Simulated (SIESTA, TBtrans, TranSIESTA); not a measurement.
# Nb chain with one bond drawn out by 0.3 Å: electron transport, first of a series, part 3 of 4

Aim: the trend of the conductance over a series that starts from Nb chain with one bond drawn out by 0.3 Å. The current runs along the third cell vector; the first and last atoms are layers of the leads.

SIESTA 5.4.2, TranSIESTA 5.4.2 and TBtrans 5.4.2; LDA, numerical atomic orbitals (SZP), PseudoDojo norm-conserving files converted to PSML; Green functions with half-infinite leads (the session's first sound run).

So far, transmission at the Fermi level: step 4 (T(E) at 0 V, case stretch 0.3 Å) 5.32; step 6 (another cell, case stretch 0.7 Å) 3.35. Also open channels of the lead: step 4 6.00.

**8. Transmission at zero bias, case stretch 1.2 Å**

This step: LDA, numerical atomic orbitals (SZP), PseudoDojo norm-conserving files converted to PSML; open system by non-equilibrium Green functions (TBtrans 5.4.2).

The input, TBT.fdf:

```
TS.Voltage 0 eV
%block TBT.k
  1 0 0 0.0
  0 1 0 0.0
  0 0 1 0.0
%endblock TBT.k
%block TBT.Contour.line
  from -2.0125 eV to 2.0125 eV
  delta 0.025 eV
  method mid-rule
%endblock TBT.Contour.line
TBT.T.Bulk true
TBT.DOS.Gf true
TBT.T.Eig 3
TBT.Elecs.Eta 0.0001 eV
TBT.DOS.A true
TBT.Current.Orb true
%include DEV.fdf
```

Launch:

```sh
$ OMP_NUM_THREADS=1 mpirun -n 2 tbtrans TBT.fdf > s2.tbt0.out
```

What it wrote:

```text
[set-up: chosen lines alone; mixer, timer, moment and ruler lines and repeats of a warning are left out throughout]
                           *  WELCOME TO TBtrans  *
reinit: Reading from file TBT.fdf
reinit: System Label: DEV
tbt: Number of transport k-points = 1
tbt: Electronic temperature (reference)             =  300.0000 K
tbt: No applied bias
tbt:           >> Electrodes <<
tbt: >> Left
tbt:   Chemical shift                               =    0.000000 eV
tbt:   Electronic temperature                       =  300.000000 K
[...]
tbt:   Chemical shift                               =    0.000000 eV
tbt:   Electronic temperature                       =  300.000000 K
tbt:   Electrode self-energy imaginary Eta          =  0.1000E-03 eV
ts:              >> TBtrans contour <<
 Left principal cell is perfect!
 Right principal cell is perfect!
Region (4): [A]-device
  [ 5 -- 8 ]
  [ 1 -- 4 ]
  [ 5 -- 7 ]
  [ 9 -- 12 ]
  [ 6 -- 8 ]
Region (3): [TRI] device region
tbt: [memory] sum of electrode and sparse: 545.992 kB
tbt: Estimated file size of DEV.TBT.nc: 1.510 MB
[...]
Currents (ensure entire Fermi function window):
Left -> Right, V [V] / I [A]:  0.00000     V /  0.00000     A
Left -> Right, V [V] / P [W]:  0.00000     V /  0.00000     W
```

Elapsed: 1.9 s, on 2 MPI ranks of Arm Neoverse V2, shared host; peak memory 0.19 GiB.

One spin. Transmission against energy, zero at the Fermi level:

```
energy (eV)  transmission
     -2.000         0.507
     -1.800         0.651
     -1.600         0.811
     -1.400          1.02
     -1.200          1.12
     -1.000          1.19
     -0.800          1.24
     -0.600          1.28
     -0.400          1.32
     -0.200          1.44
      0.000          1.64
      0.200          1.54
      0.400          1.46
      0.600          1.44
      0.800          1.43
      1.000          1.44
      1.200          1.45
      1.400          1.47
      1.600          1.48
      1.800          1.41
      2.000          1.04
```

The conductance is 1.63 G0, 0.31 times that of the case stretch 0.3 Å. The largest eigenchannels at the Fermi level pass 1.00, 0.15 and 0.15; of T(E_F) = 1.64, 0.35 runs in channels that were not listed.

**9. The junction at zero bias, case stretch 1.8 Å**

This step: LDA, numerical atomic orbitals (SZP), PseudoDojo norm-conserving files converted to PSML; open system by non-equilibrium Green functions (TranSIESTA 5.4.2).

Changed here: stretch 1.8 Å.

The input, DEV.fdf:

```
SystemLabel DEV
NumberOfAtoms 12
NumberOfSpecies 1
%block ChemicalSpeciesLabel
  1 41 Nb
%endblock ChemicalSpeciesLabel
LatticeConstant 1.0 Ang
%block LatticeVectors
  9.000000 0.000000 0.000000
  0.000000 9.000000 0.000000
  0.000000 0.000000 30.000000
%endblock LatticeVectors
AtomicCoordinatesFormat Ang
%block AtomicCoordinatesAndAtomicSpecies
  4.500000 4.500000 1.175000 1
  4.500000 4.500000 3.525000 1
  4.500000 4.500000 5.875000 1
  4.500000 4.500000 8.225000 1
  4.500000 4.500000 10.575000 1
  4.500000 4.500000 12.925000 1
  4.500000 4.500000 17.075000 1
  4.500000 4.500000 19.425000 1
  4.500000 4.500000 21.775000 1
  4.500000 4.500000 24.125000 1
  4.500000 4.500000 26.475000 1
  4.500000 4.500000 28.825000 1
%endblock AtomicCoordinatesAndAtomicSpecies
XC.Functional LDA
XC.Authors PW92
PAO.BasisSize SZP
PAO.EnergyShift 0.01 Ry
PAO.SplitNorm 0.15
Mesh.Cutoff 300 Ry
ElectronicTemperature 300 K
Spin non-polarized
MaxSCFIterations 200
SCF.MustConverge true
SCF.DM.Tolerance 0.002
SCF.H.Tolerance 0.03 eV
TS.SCF.DM.Tolerance 0.0001
TS.SCF.H.Tolerance 2.205e-04 Ry
SCF.Mixer.Method Pulay
SCF.Mixer.Weight 0.1
SCF.Mixer.History 10
WriteMullikenPop 1
%block kgrid.MonkhorstPack
  1 0 0 0.0
  0 1 0 0.0
  0 0 5 0.0
%endblock kgrid.MonkhorstPack
%block TS.Elecs
  Left
  Right
%endblock TS.Elecs
%block TS.Elec.Left
  HS ELEC.TSHS
  DM-init bulk
  chemical-potential Left
  semi-inf-direction -A3
  electrode-position 1
  bulk true
  Eta 0.0001 eV
  Out-of-core true
  tbt.Out-of-core false
%endblock TS.Elec.Left
%block TS.Elec.Right
  HS ELEC.TSHS
  DM-init bulk
  chemical-potential Right
  semi-inf-direction +A3
  electrode-position end -1
  bulk true
  Eta 0.0001 eV
  Out-of-core true
  tbt.Out-of-core false
%endblock TS.Elec.Right
%block TS.ChemPots
  Left
  Right
%endblock TS.ChemPots
%block TS.ChemPot.Left
  mu V/2
  contour.eq
    begin
      C-Left
      T-Left
    end
%endblock TS.ChemPot.Left
%block TS.Contour.C-Left
  part circle
  from -80.0 eV + V/2 to -10 kT + V/2
  points 40
  method g-legendre
%endblock TS.Contour.C-Left
%block TS.Contour.T-Left
  part tail
  from prev to inf
  points 10
  method g-fermi
%endblock TS.Contour.T-Left
%block TS.ChemPot.Right
  mu -V/2
  contour.eq
    begin
      C-Right
      T-Right
    end
%endblock TS.ChemPot.Right
%block TS.Contour.C-Right
  part circle
  from -80.0 eV - V/2 to -10 kT - V/2
  points 40
  method g-legendre
%endblock TS.Contour.C-Right
%block TS.Contour.T-Right
  part tail
  from prev to inf
  points 10
  method g-fermi
%endblock TS.Contour.T-Right
TS.Elecs.Neglect.Principal true
TS.Contours.Eq.Pole 2.5 eV
%block TS.Contours.nEq
  neq
%endblock TS.Contours.nEq
%block TS.Contour.nEq.neq
  part line
  from -|V|/2 - 5 kT to |V|/2 + 5 kT
  delta 0.02 eV
  method mid-rule
%endblock TS.Contour.nEq.neq
SaveElectrostaticPotential true
DM.UseSaveDM true
SolutionMethod transiesta
TS.Voltage 0 eV
TS.SCF.dQ.Converge false
TS.Contours.nEq.Eta 0.005 eV
```

Launch:

```sh
$ OMP_NUM_THREADS=1 mpirun -n 2 siesta DEV.fdf > s3.scf0.out
```

What it wrote:

```text
[...]
initatomlists: Number of atoms, orbitals, and projectors:     12   156   216
siesta: k-grid: Number of k-points = 3
ts: Voltage                                         =    0.0000 Volts
Attempting to read DM, EDM from TSDE file... Failed...
Attempting to read DM from file... Failed...
InitMesh: MESH = 96 x 96 x 320 = 2949120
[...]
iscf     Eharris(eV)        E_KS(eV)     FreeEng(eV)     dDmax    Ef(eV) dHmax(eV)
[...]
ts-scf:   12   -25950.987738   -25950.572533   -25950.572533  0.003638 -3.818893  0.035444
[...]
ts-q:    51.089    51.105     0.914    51.105     0.914  0.216E-01
ts-scf:   15   -25950.469599   -25950.473487   -25950.473487  0.000076 -3.818893  0.000774
[...]
SCF Convergence by DM+H criterion
max |DM_out - DM_in|         :     0.0000760381
max |H_out - H_in|      (eV) :     0.0007743313
     Q(TS) - Q(dev)          :     0.0216477943
SCF cycle converged after 15 iterations
Total charge                  [Q]  :    156.02165
Excess charge                [dQ]  :  2.16478E-02
siesta:         Total =  -20283.034544
siesta:         Fermi =      -3.818893
dhscf: Vacuum level (max, mean) =   -0.028239   -0.079080 eV
Job completed
```

Wall time 29 s (2 MPI ranks); peak memory 0.78 GiB.

The open region is not held to a fixed charge; it ends 0.022 electron over neutrality, which is small. The largest force on an atom between the electrode layers and over 3 Å from them is 2.4 eV/Å, so this geometry lies well off its minimum at this level.

**10. T(E) at 0 V, case stretch 1.8 Å**

This step: LDA, numerical atomic orbitals (SZP), PseudoDojo norm-conserving files converted to PSML; open system by non-equilibrium Green functions (TBtrans 5.4.2).

TBT.fdf is that of step 8.

Launch:

```sh
$ OMP_NUM_THREADS=1 mpirun -n 2 tbtrans TBT.fdf > s3.tbt0.out
```

What it wrote:

```text
[set-up: chosen lines alone; mixer, timer, moment and ruler lines and repeats of a warning are left out throughout]
                           *  WELCOME TO TBtrans  *
reinit: Reading from file TBT.fdf
reinit: System Label: DEV
tbt: Number of transport k-points = 1
tbt: Electronic temperature (reference)             =  300.0000 K
tbt: No applied bias
tbt:           >> Electrodes <<
tbt: >> Left
tbt:   Chemical shift                               =    0.000000 eV
tbt:   Electronic temperature                       =  300.000000 K
[...]
tbt:   Chemical shift                               =    0.000000 eV
tbt:   Electronic temperature                       =  300.000000 K
tbt:   Electrode self-energy imaginary Eta          =  0.1000E-03 eV
ts:              >> TBtrans contour <<
 Left principal cell is perfect!
 Right principal cell is perfect!
Region (4): [A]-device
  [ 5 -- 8 ]
  [ 1 -- 4 ]
  [ 5 -- 7 ]
  [ 9 -- 12 ]
  [ 6 -- 8 ]
Region (3): [TRI] device region
tbt: [memory] sum of electrode and sparse: 528.750 kB
tbt: Estimated file size of DEV.TBT.nc: 1.338 MB
[...]
Currents (ensure entire Fermi function window):
Left -> Right, V [V] / I [A]:  0.00000     V /  0.00000     A
Left -> Right, V [V] / P [W]:  0.00000     V /  0.00000     W
```

Wall time 2 s (2 MPI ranks); peak memory 0.2 GiB.

One spin. Table of transmission by energy, zero at the Fermi level:

```
energy (eV)  transmission
     -2.000         0.141
     -1.900         0.170
     -1.800         0.203
     -1.700         0.242
     -1.600         0.290
     -1.500         0.357
     -1.400         0.481
     -1.300         0.555
     -1.200         0.623
     -1.100         0.684
     -1.000         0.738
     -0.900         0.784
     -0.800         0.821
     -0.700         0.851
     -0.600         0.875
     -0.500         0.893
     -0.400         0.907
     -0.300         0.919
     -0.200         0.936
     -0.100         0.957
      0.000         0.970
      0.100         0.973
      0.200         0.973
      0.300         0.976
      0.400         0.981
      0.500         0.987
      0.600         0.994
      0.700          1.00
      0.800          1.01
      0.900          1.02
      1.000          1.03
      1.100          1.03
      1.200          1.04
      1.300          1.05
      1.400          1.05
      1.500          1.06
      1.600          1.06
      1.700          1.06
      1.800          1.05
      1.900          1.01
      2.000         0.987
```

The conductance is 0.969 G0, 0.18 times that of the case stretch 0.3 Å. The largest eigenchannels at the Fermi level pass 0.88, 0.027 and 0.027.

**11. Self-consistent junction, 0 V, case stretch 2.5 Å**

This step: LDA, numerical atomic orbitals (SZP), PseudoDojo norm-conserving files converted to PSML; open system by non-equilibrium Green functions (TranSIESTA 5.4.2).

Changed here: stretch 2.5 Å.

Changes to DEV.fdf since step 9:

```diff
@@ -10,3 +10,3 @@
   0.000000 9.000000 0.000000
-  0.000000 0.000000 30.000000
+  0.000000 0.000000 30.700000
 %endblock LatticeVectors
@@ -20,8 +20,8 @@
   4.500000 4.500000 12.925000 1
-  4.500000 4.500000 17.075000 1
-  4.500000 4.500000 19.425000 1
-  4.500000 4.500000 21.775000 1
-  4.500000 4.500000 24.125000 1
-  4.500000 4.500000 26.475000 1
-  4.500000 4.500000 28.825000 1
+  4.500000 4.500000 17.775000 1
+  4.500000 4.500000 20.125000 1
+  4.500000 4.500000 22.475000 1
+  4.500000 4.500000 24.825000 1
+  4.500000 4.500000 27.175000 1
+  4.500000 4.500000 29.525000 1
 %endblock AtomicCoordinatesAndAtomicSpecies
```

Launch:

```sh
$ OMP_NUM_THREADS=1 mpirun -n 2 siesta DEV.fdf > s4.scf0.out
```

What it wrote:

```text
[...]
initatomlists: Number of atoms, orbitals, and projectors:     12   156   216
siesta: k-grid: Number of k-points = 3
ts: Voltage                                         =    0.0000 Volts
Attempting to read DM, EDM from TSDE file... Failed...
Attempting to read DM from file... Failed...
InitMesh: MESH = 96 x 96 x 320 = 2949120
[...]
iscf     Eharris(eV)        E_KS(eV)     FreeEng(eV)     dDmax    Ef(eV) dHmax(eV)
[...]
ts-scf:   13   -25950.409439   -25950.523159   -25950.523159  0.001341 -3.800935  0.007005
[...]
ts-q:    51.093    51.105     0.913    51.105     0.913  0.233E-01
ts-scf:   16   -25950.526147   -25950.526139   -25950.526139  0.000020 -3.800935  0.000443
[...]
SCF Convergence by DM+H criterion
max |DM_out - DM_in|         :     0.0000199006
max |H_out - H_in|      (eV) :     0.0004433335
     Q(TS) - Q(dev)          :     0.0233244268
SCF cycle converged after 16 iterations
Total charge                  [Q]  :    156.02332
Excess charge                [dQ]  :  2.33244E-02
siesta:         Total =  -20283.087195
siesta:         Fermi =      -3.800935
dhscf: Vacuum level (max, mean) =   -0.036690   -0.098337 eV
Job completed
```

Run time: 27 s. Hardware: 2 MPI ranks; peak memory 0.78 GiB.

The open region is not held to a fixed charge; it ends 0.023 electron over neutrality, which is small. The largest force on an atom between the electrode layers and over 3 Å from them is 2.7 eV/Å, so this geometry lies well off its minimum at this level.

**12. T(E) at 0 V, case stretch 2.5 Å**

This step: LDA, numerical atomic orbitals (SZP), PseudoDojo norm-conserving files converted to PSML; open system by non-equilibrium Green functions (TBtrans 5.4.2).

TBT.fdf is that of step 10.

Launch:

```sh
$ OMP_NUM_THREADS=1 mpirun -n 2 tbtrans TBT.fdf > s4.tbt0.out
```

What it wrote:

```text
[set-up: chosen lines alone; mixer, timer, moment and ruler lines and repeats of a warning are left out throughout]
                           *  WELCOME TO TBtrans  *
reinit: Reading from file TBT.fdf
reinit: System Label: DEV
tbt: Number of transport k-points = 1
tbt: Electronic temperature (reference)             =  300.0000 K
tbt: No applied bias
tbt:           >> Electrodes <<
tbt: >> Left
tbt:   Chemical shift                               =    0.000000 eV
tbt:   Electronic temperature                       =  300.000000 K
[...]
tbt:   Chemical shift                               =    0.000000 eV
tbt:   Electronic temperature                       =  300.000000 K
tbt:   Electrode self-energy imaginary Eta          =  0.1000E-03 eV
ts:              >> TBtrans contour <<
 Left principal cell is perfect!
 Right principal cell is perfect!
Region (4): [A]-device
  [ 5 -- 8 ]
  [ 1 -- 4 ]
  [ 5 -- 7 ]
  [ 9 -- 12 ]
  [ 6 -- 8 ]
Region (3): [TRI] device region
tbt: [memory] sum of electrode and sparse: 528.750 kB
tbt: Estimated file size of DEV.TBT.nc: 1.338 MB
[...]
Currents (ensure entire Fermi function window):
Left -> Right, V [V] / I [A]:  0.00000     V /  0.00000     A
Left -> Right, V [V] / P [W]:  0.00000     V /  0.00000     W
```

Wall time 2 s (2 MPI ranks); peak memory 0.2 GiB.

One spin. Table of transmission by energy, zero at the Fermi level:

energy (eV), transmission and a bar:
```
   -2.000      0.035 
   -1.900      0.043 
   -1.800      0.052 #
   -1.700      0.063 #
   -1.600      0.077 ##
   -1.500      0.097 ##
   -1.400      0.141 ####
   -1.300      0.174 #####
   -1.200      0.208 #######
   -1.100      0.244 ########
   -1.000      0.283 ##########
   -0.900      0.321 ###########
   -0.800      0.358 #############
   -0.700      0.392 ##############
   -0.600      0.423 ###############
   -0.500      0.449 ################
   -0.400      0.471 #################
   -0.300      0.491 ##################
   -0.200      0.508 ##################
   -0.100      0.524 ###################
    0.000      0.539 ####################
    0.100      0.553 ####################
    0.200      0.567 #####################
    0.300      0.582 #####################
    0.400      0.596 ######################
    0.500      0.611 ######################
    0.600      0.627 #######################
    0.700      0.642 ########################
    0.800      0.658 ########################
    0.900      0.673 #########################
    1.000      0.689 ##########################
    1.100      0.705 ##########################
    1.200      0.720 ###########################
    1.300      0.735 ###########################
    1.400      0.749 ############################
    1.500      0.762 ############################
    1.600      0.775 #############################
    1.700      0.785 #############################
    1.800      0.794 ##############################
    1.900      0.799 ##############################
    2.000      0.804 ##############################
```

The conductance is 0.539 G0, 0.10 times that of the case stretch 0.3 Å. At the Fermi level one eigenchannel carries it, with T = 0.53. By hand: Mott's formula S = −(π²k²T/3e) d ln T/dE has the factor 7.33 µV/K × eV at 300 K; T(−0.05 eV) = 0.5314 and T(+0.05 eV) = 0.5459 give a slope of 0.271 per eV and S ≈ -1.98 µV/K, against -1.99 from the full integral.

**13. The junction at zero bias, box 9 × 9 × 31.4 Å, case stretch 3.2 Å**

This step: LDA, numerical atomic orbitals (SZP), PseudoDojo norm-conserving files converted to PSML; open system by non-equilibrium Green functions (TranSIESTA 5.4.2).

Changed here: stretch 3.2 Å.

Changes to DEV.fdf since step 11:

```diff
@@ -10,3 +10,3 @@
   0.000000 9.000000 0.000000
-  0.000000 0.000000 30.700000
+  0.000000 0.000000 31.400000
 %endblock LatticeVectors
@@ -20,8 +20,8 @@
   4.500000 4.500000 12.925000 1
-  4.500000 4.500000 17.775000 1
-  4.500000 4.500000 20.125000 1
-  4.500000 4.500000 22.475000 1
-  4.500000 4.500000 24.825000 1
-  4.500000 4.500000 27.175000 1
-  4.500000 4.500000 29.525000 1
+  4.500000 4.500000 18.475000 1
+  4.500000 4.500000 20.825000 1
+  4.500000 4.500000 23.175000 1
+  4.500000 4.500000 25.525000 1
+  4.500000 4.500000 27.875000 1
+  4.500000 4.500000 30.225000 1
 %endblock AtomicCoordinatesAndAtomicSpecies
```

Launch:

```sh
$ OMP_NUM_THREADS=1 mpirun -n 2 siesta DEV.fdf > s5.scf0.out
```

What it wrote:

```text
[...]
initatomlists: Number of atoms, orbitals, and projectors:     12   156   216
siesta: k-grid: Number of k-points = 3
ts: Voltage                                         =    0.0000 Volts
Attempting to read DM, EDM from TSDE file... Failed...
Attempting to read DM from file... Failed...
InitMesh: MESH = 96 x 96 x 360 = 3317760
[...]
iscf     Eharris(eV)        E_KS(eV)     FreeEng(eV)     dDmax    Ef(eV) dHmax(eV)
[...]
ts-scf:   13   -25950.494131   -25950.584445   -25950.584445  0.001337 -3.787754  0.025320
[...]
ts-q:    51.089    51.105     0.915    51.105     0.915  0.242E-01
ts-scf:   16   -25950.565516   -25950.565104   -25950.565104  0.000019 -3.787754  0.000283
[...]
SCF Convergence by DM+H criterion
max |DM_out - DM_in|         :     0.0000186099
max |H_out - H_in|      (eV) :     0.0002826008
     Q(TS) - Q(dev)          :     0.0242125730
SCF cycle converged after 16 iterations
Total charge                  [Q]  :    156.02421
Excess charge                [dQ]  :  2.42126E-02
siesta:         Total =  -20283.126160
siesta:         Fermi =      -3.787754
dhscf: Vacuum level (max, mean) =   -0.041216   -0.125816 eV
Job completed
```

Run time: 37 s. Hardware: 2 MPI ranks; peak memory 0.86 GiB.

The open region is not held to a fixed charge; it ends 0.024 electron over neutrality, which is small. The largest force on an atom between the electrode layers and over 3 Å from them is 2.9 eV/Å, so this geometry lies well off its minimum at this level.

(Part 3 of 4 ends here.)

[Logs are printed without paths, hosts, clocks, repeated set-up lines and the standing remarks that a program may print on its own settings, such as how far it seeks lower states.]

[Hosts, paths, dates, database ids (printed as entryN), source tags and the programs' standing remarks are cut or masked in the printed files.]

[The hand estimate by Mott's formula is printed only where it lies within 25 % of the full integral.]
